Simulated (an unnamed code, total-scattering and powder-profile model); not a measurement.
**Reading a pair distribution function**

The sample is crystalline Ga3B. Simulated PDF in the usual small-box form: Gaussian pair peaks weighted by bi bj/⟨b⟩² (atomic numbers for X-rays), the baseline −4πρ₀r, resolution damping and a Fourier cut at Qmax. Settings: X-ray weights (bi = Z), Uiso Ga 0.0035, B 0.0053 Å², Qmax 25 Å⁻¹, Qdamp 0.045 Å⁻¹, Qbroad 0 Å⁻¹, δ₂ 2 Å², r up to 20.0 Å.

r (Å), G (Å⁻²) and a bar:
```
     1.00      -0.74 ###########
     1.20      -0.86 ###########
     1.60      -1.38 ##########
     1.80      -1.48 ##########
     2.20      -1.48 ##########
     2.40      -0.44 ############
     2.60       0.80 ##############
     3.00       7.15 #######################
     3.20       3.23 #################
     3.40      -2.00 ##########
     3.80      -3.28 ########
     4.00      -3.47 #######
     4.40      -2.31 #########
     4.60       6.02 ######################
     4.80       7.68 ########################
     5.20      -3.47 #######
     5.40      -4.26 ######
     5.60       3.72 ##################
     6.00      -0.19 ############
     6.20      -4.59 ######
     6.60      -4.62 ######
     6.80       4.54 ###################
     7.00       4.66 ###################
     7.40      -3.89 #######
     7.60       3.34 ##################
     7.80       9.04 ##########################
     8.20      -5.80 ####
     8.40      -1.26 ###########
     8.80      -3.26 ########
     9.00      -3.36 #######
     9.20      11.70 ##############################
     9.60      -6.11 ###
     9.80       2.05 ################
    10.00       5.73 #####################
    10.40       4.31 ###################
    10.60      -0.88 ###########
    11.00      -3.10 ########
    11.20       5.86 #####################
    11.40      -2.84 ########
    11.80      -1.76 ##########
    12.00      -7.28 ##
    12.20       7.63 ########################
    12.60       0.54 #############
    12.80      -3.58 #######
    13.20       9.19 ##########################
    13.40      -6.87 ##
    13.60       6.05 ######################
    14.00      -2.11 #########
    14.20       7.17 #######################
    14.40      -2.72 ########
    14.80      -8.35 
    15.00       0.76 ##############
    15.40       5.21 ####################
    15.60      -8.27 
    15.80       2.04 ################
    16.20       7.75 ########################
    16.40      -7.95 #
    16.60       7.07 #######################
    17.00       6.04 ######################
    17.20      -7.67 #
    17.60      -1.42 ##########
    17.80      -2.95 ########
    18.00       5.36 #####################
    18.40      -0.29 ############
    18.60      -7.64 #
    18.80       8.97 ##########################
    19.20      -1.26 ###########
    19.40      -2.50 #########
    19.80      -0.50 ############
    20.00      -0.55 ############
```

**Question.** Assign the peaks at low r and give the coordination.

| maximum (Å) | G (Å⁻²) | heaviest pairs near it |
| --- | --- | --- |
| 2.51 | 3.3 | Ga–Ga 2.518 Å, 2 per Ga on average |
| 3.09 | 13.2 | Ga–Ga 3.084 Å, 8 per Ga on average |

Weights bi bj/⟨b⟩² an atom pair: Ga–Ga 1.60, Ga–B 0.26, B–B 0.04.

Further pairs under 3.3 Å, not among the heaviest above: Ga–B 2.815 Å, 4 per Ga.

Below the shortest distance G follows −4πρ₀r with ρ₀ = 0.0626 Å⁻³, a slope of -0.787 Å⁻³. The cut at Qmax adds ripples of period 2π/Qmax = 0.25 Å.

The structure:

Space group Pm-3n (no. 223), a = 5.0364 Å.

| site | atom | x | y | z |
| --- | --- | --- | --- | --- |
| 6c | Ga | 1/2 | 1/4 | 0 |
| 2a | B | 1/2 | 1/2 | 1/2 |

A made-up structure: cell and coordinates come from a PBE relaxation of a made-up starting structure.

Cost of the run (unnamed code, cell relaxation, PBE, Ga3B, 8 atoms, k-mesh 6×6×6, cutoff 420 eV): 9.4 s of wall time on 4 threads of Arm Neoverse V1, shared host.

[Logs are printed without paths, hosts, clocks, repeated set-up lines and the standing remarks that a program may print on its own settings, such as how far it seeks lower states.]

[A formula made up here can match a known compound.]
